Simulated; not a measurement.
# Dielectric response of Li2O (111) films, part 3 of 4

Wanted: ε of antifluorite Li2O (111) by finite fields on slabs, and the band edges against the vacuum where run.

Plane-wave DFT, PBEsol, built-in PAW.

So far, gap on the k-mesh (eV): step 2 (relaxation, 6 atoms, units 2) 3.04; step 4 (applied field, field -0.1 V/Å) 2.91; step 6 (field 0.05 V/Å, other threshold, other force threshold) 3.02; step 7 (field -0.05 V/Å, other threshold, other force threshold) 3.02; step 9 (9 atoms, units 3) 3.13.

## Step 10: Single point, 9 atoms, units 3, field 0.1 V/Å

input.yaml

```yaml
crystal:
  lattice:
    - [3.2668333279, -2.9e-09, 0.0]
    - [-1.6334166614, 2.8291606533, 0.0]
    - [0.0, 0.0, 24.6683956091]
  atoms:
    - { symbol: Li, position: [0.6666666667, 0.3333333333, 0.3681025169] }
    - { symbol: O, position: [0.3333333333, 0.6666666667, 0.3929067268] }
    - { symbol: Li, position: [0.0, 0.0, 0.4199429685] }
    - { symbol: Li, position: [0.3333333333, 0.6666666667, 0.4733727336] }
    - { symbol: O, position: [0.0, 0.0, 0.5000000014] }
    - { symbol: Li, position: [0.6666666667, 0.3333333333, 0.5266272657] }
    - { symbol: Li, position: [0.0, 0.0, 0.5800570305] }
    - { symbol: O, position: [0.6666666667, 0.3333333333, 0.6070932748] }
    - { symbol: Li, position: [0.3333333333, 0.6666666667, 0.6318974817] }
kpoints:
  mp_grid: { grid: [12, 12, 1] }
hamiltonian:
  xc: pbesol
scf:
  occupations: { method: fixed }
  convergence: { dr2_threshold: 1.0e-10 }
efield:
  axis: 3
  dipole_correction: true
  ramp_position: 0.97
  ramp_width: 0.06
  amplitude: 0.1
output:
  write_potential: true
  write_density: true
  volumetric_format: npy
```

Run with:

```
> dft run input.yaml --threads 4 --pin off --max-ram 6144MiB --backend cpu --events-out ev --progress --plain --runs-dir out
```

Numbers of over 12 decimals in the logs are rounded to 6 here.

The log of the run:

```text
[...]
Crystal: 9 atoms, lattice volume = 227.995 Å³
Basis set: ecut = 420 eV, 4547 PW (Γ)
Bands: 27, of which v1, the nominal top of the filled ones, is band 18 counted from 1 (17 counted from 0)
Symmetry: 6 space group operations
k-points: 19 of 144 (time reversal used)
[...]
k-point 0: bands = [... 14 lower, -1.9594, -1.9594, -1.7825, -1.7825, 1.0804, 1.5962, 2.0633, 3.1117, ... 5 higher]
  k-point 1: bands = [... 14 lower, -2.0575, -2.0094, -1.9253, -1.8200, 1.2013, 1.7146, 2.1920, 3.2367, ... 5 higher]
  k-point 2: bands = [... 14 lower, -2.3233, -2.1471, -2.1008, -1.9233, 1.5562, 2.0616, 2.5751, 3.6084, ... 5 higher]
  k-point 18: bands = [... 14 lower, -2.9856, -2.8259, -2.5475, -2.3914, 5.3274, 5.4394, 5.9797, 6.3028, ... 5 higher]
[key lines of the parts left out:]
SCF converged after 13 iterations
Free energy (F): -2908.915968 eV
Fermi energy:    -1.782486 eV
Dipole field:    D = 0.026128 V/Å  (p = 0.032921 e·Å, saw-weighted, corrected)
```

Elapsed: 8.3 s, on 4 threads of Arm Neoverse N1, shared host; peak memory 0.51 GiB.

The dipole is 0.0329 e·Å, and the gap on the mesh 2.863 eV.

## Step 11: Single point, 9 atoms, units 3, field -0.1 V/Å

Changes to input.yaml since step 10:

```diff
@@ -27,3 +27,3 @@
   ramp_width: 0.06
-  amplitude: 0.1
+  amplitude: -0.1
 output:
```

The log of the run:

```text
[...]
Crystal: 9 atoms, lattice volume = 227.995 Å³
Basis set: ecut = 420 eV, 4547 PW (Γ)
Bands: 27, of which v1, the nominal top of the filled ones, is band 18 counted from 1 (17 counted from 0)
Symmetry: 6 space group operations
k-points: 19 of 144 (time reversal used)
[...]
k-point 0: bands = [... 14 lower, -1.9594, -1.9594, -1.7825, -1.7825, 1.0804, 1.5962, 2.0633, 3.1117, ... 5 higher]
  k-point 1: bands = [... 14 lower, -2.0575, -2.0094, -1.9253, -1.8200, 1.2013, 1.7146, 2.1920, 3.2367, ... 5 higher]
  k-point 2: bands = [... 14 lower, -2.3233, -2.1471, -2.1008, -1.9233, 1.5562, 2.0616, 2.5751, 3.6084, ... 5 higher]
  k-point 18: bands = [... 14 lower, -2.9856, -2.8259, -2.5475, -2.3914, 5.3274, 5.4394, 5.9797, 6.3028, ... 5 higher]
[key lines of the parts left out:]
SCF converged after 13 iterations
Free energy (F): -2908.915968 eV
Fermi energy:    -1.782487 eV
Dipole field:    D = -0.026128 V/Å  (p = -0.032921 e·Å, saw-weighted, corrected)
```

Wall time 8.3 s (4 threads); peak memory 0.51 GiB.

The dipole is -0.0329 e·Å, and the gap on the mesh 2.863 eV.

## Step 12: Response with the atoms held, 9 atoms, units 3

This step: plane-wave DFT, PBEsol, built-in PAW; response to a field along the normal, atoms held.

Local field over the applied field, running mean. From the potentials at -0.1 and 0.1 V/Å; running mean over 2.667 Å, taken twice. Local field over applied field against z:

| z (Å) | local field over applied field |
| --- | --- |
| 4.5 | 0.996 |
| 5.0 | 0.990 |
| 5.5 | 0.977 |
| 6.0 | 0.949 |
| 6.5 | 0.899 |
| 7.0 | 0.821 |
| 7.5 | 0.717 |
| 8.0 | 0.597 |
| 8.5 | 0.480 |
| 9.0 | 0.387 |
| 9.5 | 0.325 |
| 10.0 | 0.295 |
| 10.5 | 0.292 |
| 11.0 | 0.305 |
| 11.5 | 0.317 |
| 12.0 | 0.323 |
| 12.5 | 0.324 |
| 13.0 | 0.320 |
| 13.5 | 0.310 |
| 14.0 | 0.296 |
| 14.5 | 0.291 |
| 15.0 | 0.312 |
| 15.5 | 0.362 |
| 16.0 | 0.445 |
| 16.5 | 0.556 |
| 17.0 | 0.678 |
| 17.5 | 0.788 |
| 18.0 | 0.875 |
| 18.5 | 0.935 |
| 19.0 | 0.969 |
| 19.5 | 0.987 |
| 20.0 | 0.994 |
| 20.5 | 0.998 |

The induced dipole is that of a conductor 6.45 Å thick.

## Step 13: Field on, atoms free, 9 atoms, units 3, field 0.05 V/Å

This step: plane-wave DFT, PBEsol, built-in PAW.

The same pair of relaxations in the field for this thickness.

Changes to input.yaml since step 11:

```diff
@@ -27,3 +27,6 @@
   ramp_width: 0.06
-  amplitude: -0.1
+  amplitude: 0.05
+relax:
+  f_tol: 0.0006
+  max_steps: 70
 output:
```

The log of the run:

```text
[...]
Crystal: 9 atoms, lattice volume = 227.995 Å³
Basis set: ecut = 420 eV, 4547 PW (Γ), exchange–correlation on 48×48×360 points (8 copies of the dense FFT grid, shifted against one another)
Bands: 27, of which v1, the nominal top of the filled ones, is band 18 counted from 1 (17 counted from 0)
Symmetry: 6 space group operations
k-points: 19 of 144 (time reversal used)
[...]
- { symbol: O, position: [0.333333, 0.666667, 0.392833] }
    - { symbol: Li, position: [0, 0, 0.419953] }
    - { symbol: Li, position: [0.333333, 0.666667, 0.473384] }
    - { symbol: O, position: [0, 0, 0.499926] }
    - { symbol: Li, position: [0.666667, 0.333333, 0.526654] }
    - { symbol: Li, position: [0, 0, 0.580071] }
    - { symbol: O, position: [0.666667, 0.333333, 0.607033] }
    - { symbol: Li, position: [0.333333, 0.666667, 0.631979] }
[key lines of the parts left out:]
SCF converged after 7 iterations
Free energy (F): -2908.914792 eV
Fermi energy:    -1.812520 eV
Dipole field:    D = 0.016476 V/Å  (p = 0.020759 e·Å, saw-weighted, corrected)
```

It took 15 s on 4 threads; peak memory 0.5 GiB; 56 s of CPU time.

No atom moved by 0.005 Å in the relaxation.

The relaxation took 3 steps and lowered the energy by 1.1e-4 eV; the largest force on the free atoms ends at 4.7e-4 eV/Å.

The dipole is 0.0208 e·Å, and the gap on the mesh 3.071 eV.

## Step 14: Field on, atoms free, 9 atoms, units 3, field -0.05 V/Å

The opposite sign, again from the field-free geometry; the difference of the two cancels what relaxes without a field.

Changes to input.yaml since step 13:

```diff
@@ -27,3 +27,3 @@
   ramp_width: 0.06
-  amplitude: 0.05
+  amplitude: -0.05
 relax:
```

The log of the run:

```text
[...]
Crystal: 9 atoms, lattice volume = 227.995 Å³
Basis set: ecut = 420 eV, 4547 PW (Γ), exchange–correlation on 48×48×360 points (8 copies of the dense FFT grid, shifted against one another)
Bands: 27, of which v1, the nominal top of the filled ones, is band 18 counted from 1 (17 counted from 0)
Symmetry: 6 space group operations
k-points: 19 of 144 (time reversal used)
[...]
- { symbol: O, position: [0.333333, 0.666667, 0.392967] }
    - { symbol: Li, position: [0, 0, 0.419929] }
    - { symbol: Li, position: [0.333333, 0.666667, 0.473346] }
    - { symbol: O, position: [0, 0, 0.500074] }
    - { symbol: Li, position: [0.666667, 0.333333, 0.526616] }
    - { symbol: Li, position: [0, 0, 0.580047] }
    - { symbol: O, position: [0.666667, 0.333333, 0.607167] }
    - { symbol: Li, position: [0.333333, 0.666667, 0.631834] }
[key lines of the parts left out:]
SCF converged after 7 iterations
Free energy (F): -2908.914792 eV
Fermi energy:    -1.812518 eV
Dipole field:    D = -0.016475 V/Å  (p = -0.020758 e·Å, saw-weighted, corrected)
```

Elapsed: 15 s, on 4 threads; peak memory 0.5 GiB; 55 s of CPU time.

Hardly anything moved in the relaxation; the energy changed by under 0.2 meV an atom.

The relaxation took 3 steps and lowered the energy by 1.1e-4 eV; the largest force on the free atoms ends at 4.8e-4 eV/Å.

The dipole is -0.0208 e·Å, and the gap on the mesh 3.071 eV.

## Step 15: Response with the atoms relaxed, 9 atoms, units 3

This step: plane-wave DFT, PBEsol, built-in PAW; response to a field along the normal, atoms relaxed.

Local field over the applied field, running mean. From the potentials at -0.05 and 0.05 V/Å; running mean over 2.667 Å, taken twice. Table of local field over applied field by z:

z (Å), local field over applied field and a bar from the least value:
```
      4.5      0.997 ##############################
      5.0      0.992 ##############################
      5.5      0.982 #############################
      6.0      0.962 #############################
      6.5      0.896 ###########################
      7.0      0.765 ######################
      7.5      0.642 ##################
      8.0      0.496 #############
      8.5      0.328 ########
      9.0      0.184 ###
      9.5      0.140 #
     10.0      0.121 #
     10.5      0.101 
     11.0      0.116 #
     11.5      0.140 #
     12.0      0.154 ##
     12.5      0.154 ##
     13.0      0.146 ##
     13.5      0.124 #
     14.0      0.104 
     14.5      0.111 
     15.0      0.137 #
     15.5      0.158 ##
     16.0      0.273 ######
     16.5      0.439 ###########
     17.0      0.599 #################
     17.5      0.722 #####################
     18.0      0.855 #########################
     18.5      0.950 ############################
     19.0      0.976 #############################
     19.5      0.989 ##############################
     20.0      0.996 ##############################
     20.5      0.998 ##############################
```

The induced dipole is that of a conductor 8.13 Å thick.

## Step 16: Relaxation, 15 atoms, units 5

This step: plane-wave DFT, PBEsol, built-in PAW.

System of this step: Li2O (111), 5 units. The cell holds 15 atoms: 10 Li and 5 O. Its edges and angles: a = 3.267 Å, b = 3.267 Å, c = 30.003 Å, α = 90.0°, β = 90.0°, γ = 120.0°. It derives from Li2O (antifluorite Li2O). Vacuum lies along c.

The next thickness, treated alike, so that differences show the interior and the faces cancel.

input.yaml

```yaml
crystal:
  lattice:
    - [3.26683333, 0.0, 0.0]
    - [-1.63341666, 2.82916065, 0.0]
    - [0.0, 0.0, 30.0031120965]
  atoms:
    - { symbol: Li, position: [0.66666667, 0.33333333, 0.2999688823] }
    - { symbol: O, position: [0.33333333, 0.66666667, 0.322194562] }
    - { symbol: Li, position: [0.0, 0.0, 0.3444202418] }
    - { symbol: Li, position: [0.33333333, 0.66666667, 0.3888716013] }
    - { symbol: O, position: [0.0, 0.0, 0.411097281] }
    - { symbol: Li, position: [0.66666667, 0.33333333, 0.4333229608] }
    - { symbol: Li, position: [0.0, 0.0, 0.4777743203] }
    - { symbol: O, position: [0.66666667, 0.33333333, 0.5] }
    - { symbol: Li, position: [0.33333333, 0.66666667, 0.5222256797] }
    - { symbol: Li, position: [0.66666667, 0.33333333, 0.5666770392] }
    - { symbol: O, position: [0.33333333, 0.66666667, 0.588902719] }
    - { symbol: Li, position: [0.0, 0.0, 0.6111283987] }
    - { symbol: Li, position: [0.33333333, 0.66666667, 0.6555797582] }
    - { symbol: O, position: [0.0, 0.0, 0.677805438] }
    - { symbol: Li, position: [0.66666667, 0.33333333, 0.7000311177] }
kpoints:
  mp_grid: { grid: [12, 12, 1] }
hamiltonian:
  xc: pbesol
scf:
  occupations: { method: fixed }
  convergence: { dr2_threshold: 1.0e-09 }
efield:
  axis: 3
  dipole_correction: true
  ramp_position: 0.97
  ramp_width: 0.06
relax:
  f_tol: 0.003
  max_steps: 100
output:
  eigenvalues: true
  dos: { projected: true, e_range: [-7, 7] }
  write_potential: true
  write_density: true
  volumetric_format: npy
checkpoint:
  write: rel5.run
  compress: false
  write_wavefunctions: false
```

The log of the run:

```text
[...]
Crystal: 15 atoms, lattice volume = 277.301 Å³
Basis set: ecut = 420 eV, 5537 PW (Γ), exchange–correlation on 48×48×432 points (8 copies of the dense FFT grid, shifted against one another)
Bands: 45, of which v1, the nominal top of the filled ones, is band 30 counted from 1 (29 counted from 0)
Symmetry: 6 space group operations
[...]
- { symbol: Li, position: [0.333333, 0.666667, 0.521899] }
    - { symbol: Li, position: [0.666667, 0.333333, 0.565808] }
    - { symbol: O, position: [0.333333, 0.666667, 0.587695] }
[...]
- { symbol: Li, position: [0.333333, 0.666667, 0.653509] }
    - { symbol: O, position: [-4.0292523250907363e-19, 1.6117009337363123e-18, 0.675752] }
    - { symbol: Li, position: [0.666667, 0.333333, 0.696147] }
[key lines of the parts left out:]
SCF converged after 9 iterations
Free energy (F): -4848.671784 eV
Fermi energy:    -0.996222 eV
Dipole field:    D = -0.000000 V/Å  (p = -0.000000 e·Å, saw-weighted, corrected)
Work function:   Φ+ = 4.0426 eV   Φ− = 4.0426 eV
```

Elapsed: 88 s, on 4 threads; peak memory 0.7 GiB.

Step by step:

| step | energy less that of the first step (eV) | largest force component (eV/Å) |
| --- | --- | --- |
| 1 | 0.0000 | 0.2556 |
| 2 | -0.0156 | 0.0974 |
| 3 | -0.0208 | 0.0196 |
| 4 | -0.0209 | 0.0366 |
| 5 | -0.0211 | 0.0020 |

Forces are held to the 6 operations that the run works with; a distortion that breaks them can't arise in this run.

The atoms that moved most (Å):

| atom | dx | dy | dz | length |
| --- | --- | --- | --- | --- |
| Li1 | 0.000 | 0.000 | 0.117 | 0.117 |
| Li15 | 0.000 | 0.000 | -0.117 | 0.117 |
| Li13 | 0.000 | 0.000 | -0.062 | 0.062 |
| Li3 | 0.000 | 0.000 | 0.062 | 0.062 |
| O2 | 0.000 | 0.000 | 0.062 | 0.062 |
| O14 | 0.000 | 0.000 | -0.062 | 0.062 |
| Li12 | 0.000 | 0.000 | -0.046 | 0.046 |
| Li4 | 0.000 | 0.000 | 0.046 | 0.046 |

Running mean over 2.667 Å of the planar mean; the ramp of the sawtooth is left out. Electron's electrostatic potential energy less the highest filled level against z:

| z (Å) | electron's electrostatic potential energy less the highest filled level (eV) |
| --- | --- |
| 4 | 4.04 |
| 5 | 4.04 |
| 6 | 4.03 |
| 7 | 3.92 |
| 8 | 2.53 |
| 9 | -0.437 |
| 10 | -1.50 |
| 11 | -1.60 |
| 12 | -1.54 |
| 13 | -1.56 |
| 14 | -1.60 |
| 15 | -1.52 |
| 16 | -1.60 |
| 17 | -1.56 |
| 18 | -1.54 |
| 19 | -1.60 |
| 20 | -1.50 |
| 21 | -0.444 |
| 22 | 2.52 |
| 23 | 3.91 |
| 24 | 4.03 |
| 25 | 4.04 |
| 26 | 4.04 |

The relaxation took 5 steps and lowered the energy by 0.021 eV; the largest force on the free atoms ends at 0.0020 eV/Å.

The gap is 3.16 eV, with the valence edge 4.04 eV and the conduction edge 0.88 eV under the upper vacuum level.

## Step 17: Atoms held, 15 atoms, units 5, field 0.1 V/Å

input.yaml

```yaml
crystal:
  lattice:
    - [3.2668333279, -2.9e-09, 0.0]
    - [-1.6334166614, 2.8291606533, 0.0]
    - [0.0, 0.0, 30.0031120965]
  atoms:
    - { symbol: Li, position: [0.6666666667, 0.3333333333, 0.3038526168] }
    - { symbol: O, position: [0.3333333333, 0.6666666667, 0.3242478832] }
    - { symbol: Li, position: [0.0, 0.0, 0.3464914682] }
    - { symbol: Li, position: [0.3333333333, 0.6666666667, 0.3903941274] }
    - { symbol: O, position: [0.0, 0.0, 0.4123047181] }
    - { symbol: Li, position: [0.6666666667, 0.3333333333, 0.4341917018] }
    - { symbol: Li, position: [0.0, 0.0, 0.4781008845] }
    - { symbol: O, position: [0.6666666667, 0.3333333333, 0.4999999998] }
    - { symbol: Li, position: [0.3333333333, 0.6666666667, 0.5218991151] }
    - { symbol: Li, position: [0.6666666667, 0.3333333333, 0.5658082981] }
    - { symbol: O, position: [0.3333333333, 0.6666666667, 0.5876952819] }
    - { symbol: Li, position: [0.0, 0.0, 0.6096058723] }
    - { symbol: Li, position: [0.3333333333, 0.6666666667, 0.6535085316] }
    - { symbol: O, position: [0.0, 0.0, 0.6757521173] }
    - { symbol: Li, position: [0.6666666667, 0.3333333333, 0.6961473838] }
kpoints:
  mp_grid: { grid: [12, 12, 1] }
hamiltonian:
  xc: pbesol
scf:
  occupations: { method: fixed }
  convergence: { dr2_threshold: 1.0e-10 }
efield:
  axis: 3
  dipole_correction: true
  ramp_position: 0.97
  ramp_width: 0.06
  amplitude: 0.1
output:
  write_potential: true
  write_density: true
  volumetric_format: npy
```

The log of the run:

```text
[...]
Crystal: 15 atoms, lattice volume = 277.301 Å³
Basis set: ecut = 420 eV, 5537 PW (Γ)
Bands: 45, of which v1, the nominal top of the filled ones, is band 30 counted from 1 (29 counted from 0)
Symmetry: 6 space group operations
k-points: 19 of 144 (time reversal used)
[...]
k-point 0: bands = [... 26 lower, -1.0853, -1.0853, -0.8754, -0.8754, 1.8176, 2.5052, 2.8280, 3.9175, ... 11 higher]
  k-point 1: bands = [... 26 lower, -1.1624, -1.1223, -1.0053, -0.9138, 1.9375, 2.6246, 2.9563, 4.0470, ... 11 higher]
  k-point 2: bands = [... 26 lower, -1.3816, -1.2272, -1.1477, -1.0182, 2.2912, 2.9733, 3.3378, 4.4288, ... 11 higher]
  k-point 18: bands = [... 26 lower, -1.9155, -1.9079, -1.8098, -1.4813, 6.0555, 6.3136, 6.3586, 6.4003, ... 11 higher]
[key lines of the parts left out:]
SCF converged after 13 iterations
Free energy (F): -4848.674252 eV
Fermi energy:    -0.875409 eV
Dipole field:    D = 0.033050 V/Å  (p = 0.050648 e·Å, saw-weighted, corrected)
```

The job ended after 19 s (4 threads; peak memory 0.69 GiB).

The dipole is 0.0506 e·Å, and the gap on the mesh 2.693 eV.

## Step 18: Single point, 15 atoms, units 5, field -0.1 V/Å

Changes to input.yaml since step 17:

```diff
@@ -33,3 +33,3 @@
   ramp_width: 0.06
-  amplitude: 0.1
+  amplitude: -0.1
 output:
```

The log of the run:

```text
[...]
Crystal: 15 atoms, lattice volume = 277.301 Å³
Basis set: ecut = 420 eV, 5537 PW (Γ)
Bands: 45, of which v1, the nominal top of the filled ones, is band 30 counted from 1 (29 counted from 0)
Symmetry: 6 space group operations
k-points: 19 of 144 (time reversal used)
[...]
k-point 0: bands = [... 26 lower, -1.0853, -1.0853, -0.8754, -0.8754, 1.8176, 2.5052, 2.8280, 3.9175, ... 11 higher]
  k-point 1: bands = [... 26 lower, -1.1624, -1.1223, -1.0053, -0.9138, 1.9375, 2.6246, 2.9563, 4.0470, ... 11 higher]
  k-point 2: bands = [... 26 lower, -1.3816, -1.2272, -1.1477, -1.0182, 2.2912, 2.9733, 3.3378, 4.4288, ... 11 higher]
  k-point 18: bands = [... 26 lower, -1.9155, -1.9079, -1.8098, -1.4813, 6.0555, 6.3136, 6.3586, 6.4003, ... 11 higher]
[key lines of the parts left out:]
SCF converged after 13 iterations
Free energy (F): -4848.674252 eV
Fermi energy:    -0.875410 eV
Dipole field:    D = -0.033050 V/Å  (p = -0.050648 e·Å, saw-weighted, corrected)
```

Wall time 19 s (4 threads); peak memory 0.69 GiB; 72 s of CPU time.

The dipole is -0.0506 e·Å, and the gap on the mesh 2.693 eV.

## Step 19: Response with the atoms held, 15 atoms, units 5

This step: plane-wave DFT, PBEsol, built-in PAW; response to a field along the normal, atoms held.

Local field over the applied field, running mean. From the potentials at -0.1 and 0.1 V/Å; running mean over 2.667 Å, taken twice. Local field over applied field against z:

| z (Å) | local field over applied field |
| --- | --- |
| 5 | 0.991 |
| 6 | 0.952 |
| 7 | 0.827 |
| 8 | 0.606 |
| 9 | 0.392 |
| 10 | 0.297 |
| 11 | 0.305 |
| 12 | 0.328 |
| 13 | 0.337 |
| 14 | 0.340 |
| 15 | 0.340 |
| 16 | 0.340 |
| 17 | 0.337 |
| 18 | 0.328 |
| 19 | 0.305 |
| 20 | 0.296 |
| 21 | 0.392 |
| 22 | 0.605 |
| 23 | 0.826 |
| 24 | 0.952 |
| 25 | 0.991 |

The induced dipole is that of a conductor 9.92 Å thick.

## Step 20: Relaxing in the field, 15 atoms, units 5, field 0.05 V/Å

This step: plane-wave DFT, PBEsol, built-in PAW.

The same pair of relaxations in the field for this thickness.

Changes to input.yaml since step 18:

```diff
@@ -33,3 +33,6 @@
   ramp_width: 0.06
-  amplitude: -0.1
+  amplitude: 0.05
+relax:
+  f_tol: 0.0006
+  max_steps: 70
 output:
```

The log of the run:

```text
[...]
Crystal: 15 atoms, lattice volume = 277.301 Å³
Basis set: ecut = 420 eV, 5537 PW (Γ), exchange–correlation on 48×48×432 points (8 copies of the dense FFT grid, shifted against one another)
Bands: 45, of which v1, the nominal top of the filled ones, is band 30 counted from 1 (29 counted from 0)
Symmetry: 6 space group operations
k-points: 19 of 144 (time reversal used)
[...]
- { symbol: O, position: [0.666667, 0.333333, 0.499945] }
    - { symbol: Li, position: [0.333333, 0.666667, 0.521924] }
    - { symbol: Li, position: [0.666667, 0.333333, 0.565837] }
    - { symbol: O, position: [0.333333, 0.666667, 0.587653] }
    - { symbol: Li, position: [0, 0, 0.609648] }
    - { symbol: Li, position: [0.333333, 0.666667, 0.653551] }
    - { symbol: O, position: [0, 0, 0.675721] }
    - { symbol: Li, position: [0.666667, 0.333333, 0.696232] }
[key lines of the parts left out:]
SCF converged after 5 iterations
Free energy (F): -4848.672594 eV
Fermi energy:    -0.983776 eV
Dipole field:    D = 0.021125 V/Å  (p = 0.032374 e·Å, saw-weighted, corrected)
```

The job ended after 38 s (4 threads; peak memory 0.66 GiB).

The relaxation took 4 steps and lowered the energy by 1.8e-4 eV; the largest force on the free atoms ends at 2.9e-4 eV/Å.

The dipole is 0.0324 e·Å, and the gap on the mesh 3.053 eV.

(Continued in part 4 of 4.)

[Logs are printed without paths, hosts, clocks, repeated set-up lines and the standing remarks that a program may print on its own settings, such as how far it seeks lower states.]

[Hosts, paths, dates, database ids (printed as entryN), source tags and the programs' standing remarks are cut or masked in the printed files.]

[Maps of the electrostatic potential energy from the program leave out the sawtooth potential of an applied field or a dipole correction, so their vacuum need not be flat; planar profiles and work functions include it.]
